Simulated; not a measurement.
# A low-energy model for TiS2 (1H sheet): bands, U and J

How strongly is the local Coulomb interaction screened in TiS2 (1H sheet)?

Program: an electronic-structure code. Level of theory: non-magnetic PBE, then constrained RPA, plane waves, PAW. Results are calculated unless marked as measured.

Report form: the programs' logs are mostly left out.

## (1) The structure

The cell holds 3 atoms: 1 Ti and 2 S. Cell: a = 3.342 Å, b = 3.342 Å, c = 30.002 Å, α = 90.0°, β = 90.0°, γ = 120.0°. Vacuum lies along c.

The structure was relaxed with PBE. The structure was generated from a model, not taken from a measurement. The runs that relaxed it are not among those shown. The program's search for lower electronic states was switched off, so nothing shows that the state found is the lowest. The default PAW set here is soft_2. Its files were made with PBE. The Coulomb interaction is cut off across the vacuum.

## (2) PBE bands and orbital weights

This step: DFT, PBE, plane waves, PAW.

The input, input.yaml:

```yaml
crystal:
  lattice:
    - [-2.89430591, 1.6710283, 0.0]
    - [0.0, -3.34205659, 0.0]
    - [0.0, 0.0, 30.0017365]
  atoms:
    - { symbol: Ti, position: [0.0, 0.0, 0.3131624804] }
    - { symbol: S, position: [0.3333333333, 0.6666666667, 0.363427911] }
    - { symbol: S, position: [0.3333333333, 0.6666666667, 0.2628970498] }
  periodic: [true, true, false]
kpoints:
  mp_grid: { grid: [12, 12, 1] }
  band_path:
    path:
      - [0.0, 0.0, 0.0]
      - [0.5, 0.0, 0.0]
      - [0.33333333, 0.33333333, 0.0]
      - [0.0, 0.0, 0.0]
    npoints: 10
hamiltonian:
  xc: pbe
scf:
  occupations: { method: gaussian, width: 0.08 }
  n_extra_bands: 19
  max_iter: 150
  lower_state_search: "off"
output:
  eigenvalues: true
  forces: true
  stress: true
  fatbands: true
  write_density: true
  write_potential: true
  elf: true
  volumetric_format: npy
```

Started as:

```console
> dft run input.yaml --threads 4 --pin off --max-ram 14745MiB --backend cpu --events-out ev --progress --plain --runs-dir out
```

It took 15 s on 4 threads of Arm Neoverse V1, shared host; peak memory 0.65 GiB.

This step gave:

* filled bands: 12
* gap: 0.7384 eV
* valence top at: k = (0.100, 0.100, 0.000)
* conduction bottom at: k = (0.400, 0.000, 0.000)
* least direct gap: 1.026 eV

The gap is indirect, with the least direct gap 0.29 eV higher.

The electronic bands at the labelled points (eV, zero at the Fermi level):

```tsv
point	band 9	band 10	band 11	band 12	band 13	band 14	band 15	band 16
Γ	-1.55	-0.80	-0.60	-0.60	1.44	2.87	2.87	3.11
halfway	-2.31	-1.38	-1.19	-0.57	0.71	2.56	2.68	2.95
M	-3.00	-1.94	-0.86	-0.73	0.41	2.28	2.64	3.79
halfway	-2.95	-2.15	-1.95	-0.77	0.70	2.26	2.81	3.54
K	-3.43	-2.81	-2.29	-0.86	0.98	1.98	3.17	3.38
halfway	-2.50	-1.84	-1.43	-0.42	0.60	2.43	2.69	2.82
Γ	-1.55	-0.80	-0.60	-0.60	1.44	2.87	2.87	3.11
```

Of the projections kept (Ti 3d, S 3p), the largest for each band there; the rest of the weight can lie on other orbitals:

```tsv
point	band 9	band 10	band 11	band 12	band 13	band 14	band 15	band 16
Γ	Ti 3d 0.52	S 3p 0.99	S 3p 0.53	S 3p 0.53	Ti 3d 0.75	Ti 3d 0.52	Ti 3d 0.52	S 3p 0.52
M	S 3p 0.73	S 3p 0.57	S 3p 0.91	S 3p 0.80	Ti 3d 0.71	Ti 3d 0.93	Ti 3d 0.88	Ti 3d 0.57
K	S 3p 0.86	S 3p 0.74	S 3p 0.97	S 3p 0.69	Ti 3d 0.89	Ti 3d 0.90	Ti 3d 0.76	Ti 3d 0.59
Γ	Ti 3d 0.52	S 3p 0.99	S 3p 0.53	S 3p 0.53	Ti 3d 0.75	Ti 3d 0.52	Ti 3d 0.52	S 3p 0.52
```

ELF in the ca plane at fractional y = 0.667, with atoms of S within 0.2 Å of it. It is the smooth field of the valence electrons, not physical close to the nuclei.

Ten even steps from '0' (0.00) to '9' (0.93), each cell a mean:
```
00000000000000000123332111133321000000000000
00000000000000000001221111112110000000000000
00000000000000001346664101366653200000000000
00000000000000135788887413788888631000000000
00000000000001358998578524885799863100000000
00000000000001368995037524750399974200000000
00000000000001368996258524762599974100000000
00000000000000247899888524788899752100000000
00000000000000013578886211578876420000000000
```
Columns run along c (16.0 Å, from fractional 0.02 to 0.55 of the cell), rows up along a (3.3 Å). Atoms in or near the plane, at fractional coordinates: S at (0.36, 0.33), S at (0.26, 0.33).

Valence density in the ca plane at fractional y = 0.667, with atoms of S within 0.2 Å of it. It is the smooth field of the valence electrons, not physical close to the nuclei.

Values in units of 1e-1 e/Å³, 5 rows by 16 columns, each cell a mean:
```
0.0 0.0 0.0 0.0 0.0 0.0 0.5 1.5 2.5 2.4 1.5 0.4 0.0 0.0 0.0 0.0
0.0 0.0 0.0 0.0 0.0 0.1 1.2 3.8 2.7 2.8 3.7 1.0 0.1 0.0 0.0 0.0
0.0 0.0 0.0 0.0 0.0 0.2 4.8 9.5 4.8 5.4 9.4 4.0 0.2 0.0 0.0 0.0
0.0 0.0 0.0 0.0 0.0 0.2 5.9 8.1 5.4 6.1 8.1 5.0 0.2 0.0 0.0 0.0
0.0 0.0 0.0 0.0 0.0 0.1 2.3 6.7 3.3 3.7 6.6 1.9 0.1 0.0 0.0 0.0
```
Columns run along c (16.0 Å, from fractional 0.02 to 0.55 of the cell), rows up along a (3.3 Å). Atoms in or near the plane, at fractional coordinates: S at (0.36, 0.33), S at (0.26, 0.33).

## (3) Constrained RPA: Ti d, bands c1 to c5, 6×6×1 mesh, medium accuracy

Constrained RPA screens the interaction with every transition except those inside the target bands, which a later many-body model would treat itself.

This step: constrained RPA on PBE, plane waves, PAW.

input.yaml, the sections that differ from step 2:

```yaml
kpoints:
  mp_grid: { grid: [12, 12, 1] }
output:
  crpa:
    kmesh: [6, 6, 1]
    target_bands: [c1, c5]
    projections: [{ species: Ti, l: d, shell: 3 }]
  local_orbitals:
    kmesh: [12, 12, 1]
    orbitals: [{ species: Ti, l: d, shell: 3 }]
    window: { bands: [c1, c5] }
    seedname: lo
# crystal, hamiltonian, scf: as in step 2
```

Wall time 2.3 min (4 threads); peak memory 1.8 GiB; 9 min of CPU time.

This step gave:

- U: 2.454 eV
- U prime (inter-orbital): 1.879 eV
- J: 0.2685 eV
- bare V: 12.53 eV
- bare J: 0.3972 eV
- stated bound on U: 0.004225 eV
- U over bare V: 0.1958
- electrons in the window: 0
- head of the constrained inverse dielectric matrix: 0.4974
- least eigenvalue of the projection's overlap: 0.4626
- target functions: 5
- bands in the sums: 34
- r.m.s. miss of the model bands: 6.23e-4 eV
- width of the target bands: 3.701 eV
- weight of the projected orbitals in the window: 0.6848

On the Ti d shell, screening brings the on-site interaction from 12.5 eV down to U = 2.45 eV.

Kanamori averages over each shell's functions. Crpa shells, by row:

```tsv
site	element	shell	orbitals	U (eV)	U' (eV)	J (eV)	bare V (eV)	bare V' (eV)	bare J (eV)	bound on U (eV)
1	Ti	3D	5	2.454	1.879	0.2685	12.53	11.67	0.3972	0.004225
```

Density-density elements U_iijj, eV. U matrix, by row:

```tsv
orbital	Ti1 dz2	Ti1 dxz	Ti1 dyz	Ti1 dx2-y2	Ti1 dxy
Ti1 dz2	2.846	2.034	2.034	1.878	1.878
Ti1 dxz	2.034	2.297	1.759	1.797	1.804
Ti1 dyz	2.034	1.759	2.297	1.804	1.797
Ti1 dx2-y2	1.878	1.797	1.804	2.415	2.002
Ti1 dxy	1.878	1.804	1.797	2.002	2.415
```

Exchange elements U_ijji, eV. J matrix, by row:

```tsv
orbital	Ti1 dz2	Ti1 dxz	Ti1 dyz	Ti1 dx2-y2	Ti1 dxy
Ti1 dz2	-	0.217	0.217	0.365	0.365
Ti1 dxz	0.217	-	0.269	0.266	0.257
Ti1 dyz	0.217	0.269	-	0.257	0.266
Ti1 dx2-y2	0.365	0.266	0.257	-	0.207
Ti1 dxy	0.365	0.257	0.266	0.207	-
```

Projected local orbitals of the target window. The electronic bands at the labelled points (eV, zero at the Fermi level; # counts the bands kept):

```tsv
point	#1	#2	#3	#4
Γ	1.44	2.87	2.87	3.11
halfway	0.71	2.56	2.68	2.95
M	0.41	2.28	2.64	3.79
halfway	0.70	2.26	2.81	3.54
K	0.98	1.98	3.17	3.38
halfway	0.60	2.43	2.69	2.82
Γ	1.44	2.87	2.87	3.11
```

The same for Kohn-Sham, solved directly:

```tsv
point	#1	#2	#3	#4
Γ	1.44	2.87	2.87	3.11
M	0.41	2.28	2.64	3.79
K	0.98	1.98	3.17	3.38
Γ	1.44	2.87	2.87	3.11
```

Onsite levels, by row:

```tsv
orbital	level less Fermi level (eV)
Ti1 dz2	1.742
Ti1 dxz	3.495
Ti1 dyz	3.495
Ti1 dx2-y2	2.064
Ti1 dxy	2.064
```

Largest distinct elements between sites. Hoppings, by row:

```tsv
from	to	cell	distance (Å)	t (eV)
Ti1 dz2	Ti1 dx2-y2	-1 -1 0	3.342	0.3539
Ti1 dz2	Ti1 dxy	1 1 0	3.342	0.3489
Ti1 dx2-y2	Ti1 dxy	1 1 0	3.342	-0.3085
Ti1 dxy	Ti1 dz2	0 -1 0	3.342	0.2641
Ti1 dx2-y2	Ti1 dz2	0 1 0	3.342	-0.2504
Ti1 dx2-y2	Ti1 dxy	0 1 0	3.342	0.2163
Ti1 dxy	Ti1 dxy	0 1 0	3.342	0.2111
Ti1 dxz	Ti1 dyz	-2 0 0	6.684	-0.1637
Ti1 dx2-y2	Ti1 dx2-y2	1 0 0	3.342	0.1578
Ti1 dyz	Ti1 dyz	0 1 0	3.342	-0.1385
Ti1 dxz	Ti1 dxz	1 1 0	3.342	-0.1281
Ti1 dx2-y2	Ti1 dxy	-1 0 0	3.342	-0.124
```

## (4) Constrained RPA: Ti d + anion p, bands v6 to c5, 6×6×1 mesh, medium accuracy

input.yaml, the sections that differ from step 3:

```yaml
output:
  crpa:
    kmesh: [6, 6, 1]
    target_bands: [v6, c5]
    projections: [{ species: Ti, l: d, shell: 3 }, { species: S, l: p, shell: 3 }]
  local_orbitals:
    kmesh: [12, 12, 1]
    orbitals: [{ species: Ti, l: d, shell: 3 }, { species: S, l: p, shell: 3 }]
    window: { bands: [v6, c5] }
    seedname: lo
# crystal, kpoints, hamiltonian, scf: as in step 3
```

Elapsed: 6.8 min, on 4 threads; peak memory 2 GiB; 27 min of CPU time.

Numbers from this step:

```yaml
u: 9.305 eV
u_prime_inter_orbital: 8.380 eV
j: 0.4641 eV
bare_v: 16.67 eV
bare_j: 0.5722 eV
stated_bound_on_u: 0.03777 eV
u_over_bare_v: 0.5583
electrons_in_the_window: 12
head_of_the_constrained_inverse_dielectric_matrix: 0.8485
least_eigenvalue_of_the_projection_s_overlap: 0.7273
target_functions: 11
bands_in_the_sums: 34
r_m_s_miss_of_the_model_bands: 8.12e-5 eV
width_of_the_target_bands: 8.783 eV
weight_of_the_projected_orbitals_in_the_window: 0.9487
```

On the Ti d shell, screening brings the on-site interaction from 16.7 eV down to U = 9.31 eV.

Kanamori averages over each shell's functions. Crpa shells, by row:

```tsv
site	element	shell	orbitals	U (eV)	U' (eV)	J (eV)	bare V (eV)	bare V' (eV)	bare J (eV)	bound on U (eV)
1	Ti	3D	5	9.305	8.38	0.4641	16.67	15.52	0.5722	0.03777
2	S	3P	3	7.227	6.297	0.469	12.46	11.1	0.6889	0.01804
3	S	3P	3	7.227	6.297	0.469	12.46	11.1	0.6889	0.01804
```

Projected local orbitals of the target window. The electronic bands at the labelled points (eV, zero at the Fermi level; v1 is the highest filled band, c1 the lowest empty one):

```tsv
point	v4	v3	v2	v1	c1	c2	c3	c4
Γ	-1.55	-0.80	-0.60	-0.60	1.44	2.87	2.87	3.11
halfway	-2.31	-1.38	-1.19	-0.57	0.71	2.56	2.68	2.95
M	-3.00	-1.94	-0.86	-0.73	0.41	2.28	2.64	3.79
halfway	-2.95	-2.15	-1.95	-0.77	0.70	2.26	2.81	3.54
K	-3.43	-2.81	-2.29	-0.86	0.98	1.98	3.17	3.38
halfway	-2.50	-1.84	-1.43	-0.42	0.60	2.43	2.69	2.82
Γ	-1.55	-0.80	-0.60	-0.60	1.44	2.87	2.87	3.11
```

The same for Kohn-Sham, solved directly:

```tsv
point	v4	v3	v2	v1	c1	c2	c3	c4
Γ	-1.55	-0.80	-0.60	-0.60	1.44	2.87	2.87	3.11
M	-3.00	-1.94	-0.86	-0.73	0.41	2.28	2.64	3.79
K	-3.43	-2.81	-2.29	-0.86	0.98	1.98	3.17	3.38
Γ	-1.55	-0.80	-0.60	-0.60	1.44	2.87	2.87	3.11
```

Onsite levels, by row:

```tsv
orbital	level less Fermi level (eV)
Ti1 dz2	1.055
Ti1 dxz	1.563
Ti1 dyz	1.563
Ti1 dx2-y2	0.9522
Ti1 dxy	0.9522
S2 pz	-1.135
S2 px	-1.208
S2 py	-1.208
S3 pz	-1.135
S3 px	-1.208
S3 py	-1.208
```

Largest distinct elements between sites. Hoppings, by row:

```tsv
from	to	cell	distance (Å)	t (eV)
S2 px	Ti1 dxz	1 1 0	2.449	1.248
S3 pz	S2 pz	0 0 0	3.016	1.23
S2 py	Ti1 dxy	1 1 0	2.449	-0.8399
S2 py	Ti1 dyz	0 1 0	2.449	0.8235
S3 py	S3 py	0 1 0	3.342	0.7725
S3 px	Ti1 dx2-y2	0 0 0	2.449	0.7445
S3 px	Ti1 dyz	0 0 0	2.449	-0.7354
Ti1 dxz	S3 pz	-1 -1 0	2.449	0.7162
S3 pz	Ti1 dyz	0 1 0	2.449	0.6202
S2 pz	Ti1 dz2	0 1 0	2.449	-0.5726
Ti1 dx2-y2	S2 pz	-1 -1 0	2.449	0.5639
S3 px	S3 px	-1 -1 0	3.342	0.5606
```

## (5) The windows together

Times are wall times on 4 threads of Arm Neoverse V1, shared host, good to a factor of about two.

```tsv
target	bands	functions	width (eV)	bare V (eV)	U (eV)	U′ (eV)	J (eV)	U/V	time
Ti d	c1–c5	5	3.70	12.53	2.45	1.88	0.27	0.20	2.3 min
Ti d + anion p	v6–c5	11	8.78	16.67	9.31	8.38	0.46	0.56	6.8 min
```

## (6) Summary of results

| Property | Result |
| --- | --- |
| Ti d | U 2.45 eV, U′ 1.88 eV, J 0.27 eV, bare V 12.5 eV |
| Ti d + anion p | U 9.31 eV, U′ 8.38 eV, J 0.46 eV, bare V 16.7 eV |
| method | constrained RPA on non-magnetic PBE, 6×6×1 mesh, static; search for lower states off |

In words: For Ti d, screening cuts the on-site interaction from 12.53 eV to 2.45 eV. U − 2J differs from U′ by +0.04 eV, so the Kanamori relation holds well. U is 0.66 times the width of the target bands. With the window Ti d + anion p U becomes 9.31 eV and the bare V 16.67 eV, so U/V goes from 0.20 to 0.56. The window Ti d is empty, so it holds no transition to leave out and its U is the fully screened RPA value. The parent state is non-magnetic and the interaction static (zero frequency); U depends on the window and the orbitals, so it belongs to this model alone. A window that holds the anion p bands defines a model with explicit ligands; its U belongs to that model and is not the U of DFT+U.

[Paths, hosts, dates, memory and timing lines, banners, echoed tables and standing remarks are left out of the program output.]

[Logs are printed without paths, hosts, clocks, repeated set-up lines and the standing remarks that a program may print on its own settings, such as how far it seeks lower states.]

[Runs of the session that timed out or met a known fault of the program may be left out.]

[Hosts, paths, dates, database ids (printed as entryN), source tags and the programs' standing remarks are cut or masked in the printed files.]
